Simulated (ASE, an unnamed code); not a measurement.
**Timing tests on CdS(110) slab, H on both faces (150 atoms)**

Aim: time one geometry of CdS(110) slab, H on both faces (150 atoms) under different solver settings. A setting counts as converged where the r.m.s. difference of forces stays under 1 % of the r.m.s. force.

Method: Kohn-Sham DFT, PBE, PAW (set soft_2), plane waves, in the unnamed code.

Most raw output is cut from this account.

### Step 1. The starting structure

The cell holds 150 atoms: 45 Cd, 45 S and 60 H. Cell: a = 20.570 Å, b = 17.454 Å, c = 18.890 Å, α = 90.0°, β = 90.0°, γ = 90.0°. It derives from CdS (zinc-blende). Zinc-blende CdS (a = 5.818 Å), (110) slab of 3 atomic planes, 5 x 3 surface cells, H on the broken bonds of both faces, 12 Å of vacuum; displaced by a Gaussian of 0.02 Å. Regions: slab, 90 atoms (45 Cd and 45 S); hydrogen, 60 atoms (60 H). Vacuum lies along c.

Before any run, some limits are plain. Caps of real hydrogen don't mimic the fractional bonds of a polar compound, so surface states and strained caps may belong to the model. Beside vacuum, support functions can miss their usual error bounds without a warning. Sampling is at Γ alone, for a cell whose shortest periodic width is 17 Å.

### Step 2. Plane waves

The first run fixes the reference, at a cutoff of 420 eV.

input.yaml reads:

```yaml
crystal:
  lattice:
    - [20.56974, 0.0, 0.0]
    - [0.0, 17.454, 0.0]
    - [0.0, 0.0, 18.89004]
  atoms:
    - { symbol: Cd, position: [0.89885, 0.18151, 0.39039] }
    - { symbol: S, position: [0.00035, 0.09863, 0.3929] }
    - { symbol: Cd, position: [0.00013, 0.01224, 0.49876] }
    - { symbol: S, position: [0.90043, 0.26482, 0.50109] }
    - { symbol: Cd, position: [0.90053, 0.18002, 0.61035] }
    - { symbol: S, position: [0.00163, 0.09915, 0.60813] }
    - { symbol: Cd, position: [0.10062, 0.17964, 0.39181] }
    - { symbol: S, position: [0.19988, 0.09707, 0.39088] }
    - { symbol: Cd, position: [0.20082, 0.01407, 0.50027] }
    - { symbol: S, position: [0.09969, 0.26492, 0.49868] }
    - { symbol: Cd, position: [0.09719, 0.1781, 0.60936] }
    - { symbol: S, position: [0.19836, 0.09758, 0.60771] }
    - { symbol: Cd, position: [0.89824, 0.51489, 0.39076] }
    - { symbol: S, position: [0.99972, 0.43072, 0.39183] }
    - { symbol: Cd, position: [0.99988, 0.34752, 0.49717] }
    - { symbol: S, position: [0.89751, 0.59755, 0.50043] }
    - { symbol: Cd, position: [0.90021, 0.51244, 0.60723] }
    - { symbol: S, position: [0.00051, 0.43062, 0.60818] }
    - { symbol: Cd, position: [0.30072, 0.17919, 0.39095] }
    - { symbol: S, position: [0.39941, 0.09559, 0.39104] }
    - { symbol: Cd, position: [0.39961, 0.01407, 0.49956] }
    - { symbol: S, position: [0.3013, 0.26433, 0.50059] }
    - { symbol: Cd, position: [0.29961, 0.18172, 0.60566] }
    - { symbol: S, position: [0.39902, 0.09741, 0.60954] }
    - { symbol: Cd, position: [0.09986, 0.51319, 0.39212] }
    - { symbol: S, position: [0.19938, 0.4289, 0.39132] }
    - { symbol: Cd, position: [0.19971, 0.34671, 0.49927] }
    - { symbol: S, position: [0.09984, 0.59645, 0.49833] }
    - { symbol: Cd, position: [0.10169, 0.51487, 0.60806] }
    - { symbol: S, position: [0.1993, 0.43243, 0.607] }
    - { symbol: Cd, position: [0.90166, 0.84747, 0.39065] }
    - { symbol: S, position: [0.0001, 0.76381, 0.38923] }
    [... 112 atom lines left out ...]
    - { symbol: H, position: [0.4995, 0.90343, 0.68198] }
    - { symbol: H, position: [0.59916, 0.72011, 0.66656] }
    - { symbol: H, position: [0.70052, 0.90431, 0.31467] }
    - { symbol: H, position: [0.79886, 0.71863, 0.33301] }
    - { symbol: H, position: [0.70219, 0.90266, 0.68241] }
    - { symbol: H, position: [0.7978, 0.72023, 0.666] }
kpoints:
  mp_grid: { grid: [1, 1, 1] }
hamiltonian:
  xc: pbe
scf:
  occupations: { method: gaussian, width: 0.025 }
output:
  forces: true
```

Launch:

```
$ dft run input.yaml --threads 56 --pin off --max-ram 81920MiB --backend cpu --events-out ev --progress --plain --runs-dir out
```

The job ended after 25 s (56 threads of Arm Neoverse N1, host not shared; peak memory 12 GiB; 21 min of CPU time).

Read from the output:

| Property | Result |
| --- | --- |
| free energy | -413008.2598 eV |
| free energy per atom | -2753.3884 eV/atom |
| SCF cycles | 9 |
| r.m.s. force component | 0.5687 eV/Å |
| longest force | 2.814 eV/Å |
| Fermi energy | -0.276 eV |

The r.m.s. force component of 0.57 eV/Å sets the scale for the differences below.

### Step 3. Band solver Davidson

A setting of the solver is changed; the run shows what that does to the time, and whether the result stays.

input.yaml, as its differences from that of step 2:

```diff
@@ -13,2 +13,3 @@
   occupations: { method: gaussian, width: 0.025 }
+  eigensolver: { kind: davidson }
 output:
```

Run time: 59 s. Hardware: 56 threads; peak memory 14 GiB.

Forces differ from the reference by 0.007 meV/Å r.m.s., 0.0012 % of their size, well within a tolerance of 1 %. It took 2.4 times the reference's time.

### Step 4. Double precision throughout

input.yaml, as its differences from that of step 3:

```diff
@@ -13,4 +13,5 @@
   occupations: { method: gaussian, width: 0.025 }
-  eigensolver: { kind: davidson }
 output:
   forces: true
+basis:
+  precision: f64
```

Wall time 58 s (56 threads); peak memory 9.7 GiB; 47 min of CPU time.

Forces differ from the reference by 0 meV/Å r.m.s., 0 % of their size. It took 2.3 times the reference's time. The change had no effect here: energy, forces and cycles are those of the reference.

### Step 5. Exchange-correlation on the plain grid

input.yaml, as its differences from that of step 4:

```diff
@@ -16,2 +16,2 @@
 basis:
-  precision: f64
+  xc_grid: 1
```

The job ended after 25 s (56 threads; peak memory 11 GiB; 21 min of CPU time).

Forces differ from the reference by 0.21 meV/Å r.m.s., 0.038 % of their size, well within a tolerance of 1 %. It took 0.99 times the reference's time.

### Step 6. Looser SCF threshold

input.yaml, as its differences from that of step 5:

```diff
@@ -13,5 +13,4 @@
   occupations: { method: gaussian, width: 0.025 }
+  convergence: { dr2_threshold: 0.0001 }
 output:
   forces: true
-basis:
-  xc_grid: 1
```

Elapsed: 22 s, on 56 threads; peak memory 12 GiB; 19 min of CPU time.

The program notes that the SCF threshold is loose for forces.

It converged in 7 SCF cycles; the log is left out.

Forces differ from the reference by 0.025 meV/Å r.m.s., 0.0043 % of their size, well within a tolerance of 1 %. It took 0.90 times the reference's time.

### Step 7. Tighter SCF threshold

input.yaml, as its differences from that of step 6:

```diff
@@ -13,3 +13,3 @@
   occupations: { method: gaussian, width: 0.025 }
-  convergence: { dr2_threshold: 0.0001 }
+  convergence: { dr2_threshold: 1.0e-10 }
 output:
```

Elapsed: 29 s, on 56 threads; peak memory 12 GiB.

Forces differ from the reference by 0.003 meV/Å r.m.s., 5.0e-4 % of their size. It took 1.2 times the reference's time.

### Step 8. More empty bands

input.yaml, as its differences from that of step 7:

```diff
@@ -13,3 +13,3 @@
   occupations: { method: gaussian, width: 0.025 }
-  convergence: { dr2_threshold: 1.0e-10 }
+  n_extra_bands: 307
 output:
```

The job ended after 29 s (56 threads; peak memory 14 GiB; 24 min of CPU time).

It converged in 9 SCF cycles; the log is left out.

Forces differ from the reference by 0.002 meV/Å r.m.s., 4.0e-4 % of their size. It took 1.1 times the reference's time.

### Step 9. Anderson mixing

input.yaml, as its differences from that of step 8:

```diff
@@ -13,3 +13,3 @@
   occupations: { method: gaussian, width: 0.025 }
-  n_extra_bands: 307
+  mixing: { algorithm: anderson, beta: 0.3 }
 output:
```

Elapsed: 26 s, on 56 threads; peak memory 12 GiB.

Keys that differ from the reference: scf.mixing.algorithm = "anderson" and scf.mixing.beta = 0.3.

Forces differ from the reference by 0.003 meV/Å r.m.s., 5.0e-4 % of their size. It took 1.0 times the reference's time.

### Step 10. Direct minimisation

input.yaml, as its differences from that of step 9:

```diff
@@ -13,3 +13,3 @@
   occupations: { method: gaussian, width: 0.025 }
-  mixing: { algorithm: anderson, beta: 0.3 }
+  algorithm: direct_min
 output:
```

It took 3 min on 56 threads; peak memory 15 GiB; 2.5 h of CPU time.

It converged in 7 SCF cycles; the log is left out.

Forces differ from the reference by 0.006 meV/Å r.m.s., 0.0011 % of their size, well within a tolerance of 1 %. It took 7.2 times the reference's time, which goes against the count of work (plane waves, k-points, bands and cycles).

### Step 11. Support functions low

The cell is solved in localised support functions.

This step: Kohn-Sham DFT, PBE, PAW (set soft_2), localised support functions (low) (unnamed code).

input.yaml, the sections that differ from step 10:

```yaml
scf:
  occupations: { method: gaussian, width: 0.025 }
  eigensolver: { kind: { support_functions: { accuracy: low } } }
  mixing: { beta: 0.4 }
  max_iter: 150
# crystal, kpoints, hamiltonian, output: as in step 10
```

It took 40 s on 56 threads; peak memory 8.3 GiB.

The program notes that the band table was not solved further than the SCF left it and it switched symmetry off.

Keys that differ from the reference: support_functions.accuracy = "low", scf.max_iter = 150 and scf.mixing.beta = 0.4.

Forces differ from the reference by 2.1 meV/Å r.m.s., 0.37 % of their size, within a tolerance of 1 %; the energy by -1.9 meV/atom. It took 1.6 times the reference's time. The two runs also began from different starting densities, which bears on cycles and time.

### Step 12. Support functions medium

This step: Kohn-Sham DFT, PBE, PAW (set soft_2), localised support functions (medium) (unnamed code).

input.yaml, the sections that differ from step 11:

```yaml
scf:
  occupations: { method: gaussian, width: 0.025 }
  eigensolver: { kind: { support_functions: { accuracy: medium } } }
  mixing: { beta: 0.4 }
  max_iter: 150
# crystal, kpoints, hamiltonian, output: as in step 11
```

The job ended after 44 s (56 threads; peak memory 8.4 GiB).

Keys that differ from the reference: support_functions.accuracy = "medium", scf.max_iter = 150 and scf.mixing.beta = 0.4.

Forces differ from the reference by 2.0 meV/Å r.m.s., 0.34 % of their size, within a tolerance of 1 %; the energy by -1.9 meV/atom. It took 1.8 times the reference's time. The two runs also began from different starting densities, which bears on cycles and time.

### Step 13. Support functions high

With localised support functions most steps grow linearly with size, though the diagonalisation grows faster unless the density matrix is cut; this run measures error and cost at this size.

This step: Kohn-Sham DFT, PBE, PAW (set soft_2), localised support functions (high) (unnamed code).

input.yaml, the sections that differ from step 12:

```yaml
scf:
  occupations: { method: gaussian, width: 0.025 }
  eigensolver: { kind: { support_functions: { accuracy: high } } }
  mixing: { beta: 0.4 }
  max_iter: 150
# crystal, kpoints, hamiltonian, output: as in step 12
```

Elapsed: 2 min, on 56 threads; peak memory 13 GiB.

Keys that differ from the reference: support_functions.accuracy = "high", scf.max_iter = 150 and scf.mixing.beta = 0.4.

Forces differ from the reference by 1.9 meV/Å r.m.s., 0.34 % of their size, within a tolerance of 1 %; the energy by -1.9 meV/atom. It took 4.9 times the reference's time. The two runs also began from different starting densities, which bears on cycles and time.

### Step 14. Support functions, mixed precision

This step: Kohn-Sham DFT, PBE, PAW (set soft_2), localised support functions (medium) (unnamed code).

input.yaml, the sections that differ from step 13:

```yaml
scf:
  occupations: { method: gaussian, width: 0.025 }
  eigensolver:
    kind: { support_functions: { accuracy: medium } }
    mixed_precision: true
  mixing: { beta: 0.4 }
  max_iter: 150
# crystal, kpoints, hamiltonian, output: as in step 13
```

Wall time 44 s (56 threads); peak memory 7.5 GiB; 34 min of CPU time.

Keys that differ from the reference: support_functions.accuracy = "medium", scf.eigensolver.mixed_precision = true, scf.max_iter = 150 and scf.mixing.beta = 0.4.

It converged in 13 SCF cycles; the log is left out.

Forces differ from the reference by 2.0 meV/Å r.m.s., 0.34 % of their size, within a tolerance of 1 %; the energy by -1.9 meV/atom. It took 1.8 times the reference's time. The two runs also began from different starting densities, which bears on cycles and time.

### Step 15. Support functions, no search for missed states

input.yaml, the sections that differ from step 14:

```yaml
scf:
  occupations: { method: gaussian, width: 0.025 }
  eigensolver:
    kind:
      support_functions: { accuracy: medium, check_missed_states: false }
  mixing: { beta: 0.4 }
  max_iter: 150
# crystal, kpoints, hamiltonian, output: as in step 14
```

It took 41 s on 56 threads; peak memory 7.8 GiB; 32 min of CPU time.

Keys that differ from the reference: support_functions.accuracy = "medium", support_functions.check_missed_states = false, scf.max_iter = 150 and scf.mixing.beta = 0.4.

Forces differ from the reference by 2.0 meV/Å r.m.s., 0.34 % of their size, within a tolerance of 1 %; the energy by -1.9 meV/atom. It took 1.6 times the reference's time. The two runs also began from different starting densities, which bears on cycles and time.

### Step 16. Memory capped at 9.3 GiB

A lower memory cap makes the program shed caches or refuse; this run shows which.

This step: Kohn-Sham DFT, PBE, PAW (set soft_2), plane waves (unnamed code).

input.yaml, the sections that differ from step 15:

```yaml
scf:
  occupations: { method: gaussian, width: 0.025 }
# crystal, kpoints, hamiltonian, output: as in step 15
```

Launch:

```
$ dft run input.yaml --threads 56 --pin off --max-ram 9523MiB --backend cpu --events-out ev --progress --plain --runs-dir out
```

It took 97 s on 56 threads; peak memory 6.3 GiB; 72 min of CPU time.

The program notes that it cut back its work space to fit the memory limit.

It converged in 11 SCF cycles; the log is left out.

Forces differ from the reference by 0.009 meV/Å r.m.s., 0.0015 % of their size, well within a tolerance of 1 %. It took 3.8 times the reference's time.

### Step 17. Memory capped at 5.4 GiB

input.yaml is that of step 16.

Launch:

```
$ dft run input.yaml --threads 56 --pin off --max-ram 5529MiB --backend cpu --events-out ev --progress --plain --runs-dir out
```

Elapsed: 2.8 s, on 56 threads; peak memory 0.54 GiB.

The run ended with an error.

The program's message: “Error: memory limit exceeded: the `scf loop` phase needs 7.62 GiB against the run's memory maximum of 5.40 GiB; largest carriers: unmodelled-tail allowance 1.78 GiB, eigensolver slots 1.18 GiB, band-f …”

The refusal is over memory: the job needs 7.62 GiB where 5.40 GiB were allowed.

Runs without a result: memory capped at 5.4 GiB (refused).

### Step 18. All settings compared

Differences are against the plane-wave reference (Kohn-Sham DFT, PBE, PAW (set soft_2), plane waves), whose r.m.s. force component is 0.569 eV/Å. Energies are set beside the reference only for runs with its functional, potentials and electron count. Times are for 56 threads of Arm Neoverse N1, host not shared.

```csv
run,"Δ force, r.m.s. (meV/Å)",share of r.m.s. force (%),Δ energy (meV/atom),cycles,time,host memory (GiB)
reference,-,-,-,9,25 s,12
band solver Davidson,0.007,0.0012,0,9,59 s,14
double precision throughout,0,0,0,9,58 s,9.7
exchange-correlation on the plain grid,0.215,0.0378,-0.0076,9,25 s,11
looser SCF threshold,0.025,0.0043,0,7,22 s,12
tighter SCF threshold,0.003,5.0e-4,0,11,29 s,12
more empty bands,0.002,4.0e-4,0,9,29 s,14
Anderson mixing,0.003,5.0e-4,0,11,26 s,12
direct minimisation,0.006,0.0011,0,7,3 min,15
support functions low,2.11,0.372,-1.86,11,40 s,8.3
support functions medium,1.96,0.345,-1.86,13,44 s,8.4
support functions high,1.95,0.343,-1.87,18,2 min,13
"support functions, mixed precision",1.96,0.345,-1.86,13,44 s,7.5
"support functions, no search for missed states",1.96,0.345,-1.86,13,41 s,7.8
memory capped at 9.3 GiB,0.009,0.0015,0,11,97 s,6.3
```

### Step 19. The reference in detail

With the settings judged, the reference run is read for its physics.

Length of the force by element:

```csv
element,coordination,atoms,mean length of the force (eV/Å),spread,least,most
Cd,all,45,1.03,0.367,0.432,1.93
H,all,60,0.628,0.543,0.0456,2.77
S,all,45,0.884,0.579,0.286,2.81
```

By region:

```csv
region,atoms,mean length of the force (eV/Å)
slab,90,0.958
hydrogen,60,0.628
```

### Step 20. Results

| Property | Result |
| --- | --- |
| free energy per atom | -2753.3884 eV/atom |
| r.m.s. force component | 0.5687 eV/Å |
| wall time of the 15 DFT runs | 14 min |

What this shows: Of the numerical variants, more empty bands (4.0e-4 %), tighter SCF threshold (5.0e-4 %), Anderson mixing (5.0e-4 %), direct minimisation (0.0011 %), band solver Davidson (0.0012 %), looser SCF threshold (0.0043 %), exchange-correlation on the plain grid (0.038 %), support functions high (0.34 %), support functions medium (0.34 %), support functions, mixed precision (0.34 %), support functions, no search for missed states (0.34 %) and support functions low (0.37 %) stay within 1 % of the reference. Double precision throughout had no effect here: forces stay within 0.002 meV/Å and the energy within 0.002 meV/atom. At 150 atoms the fastest of the runs at a preset level, support functions low, takes 1.6 times the time of plane waves, in 11 SCF cycles against 9. Differences between support functions and plane waves include what basis error the plane-wave run still has. The force difference hardly changes among these support-function runs, which points to the basis of the plane-wave reference as its main source.

**Limits.** The geometry was built by rule, was displaced at random and isn't relaxed at this level: its force components are 0.57 eV/Å r.m.s.

[Logs are printed without paths, hosts, clocks, repeated set-up lines and the standing remarks that a program may print on its own settings, such as how far it seeks lower states.]

[Hosts, paths, dates, database ids (printed as entryN), source tags and the programs' standing remarks are cut or masked in the printed files.]
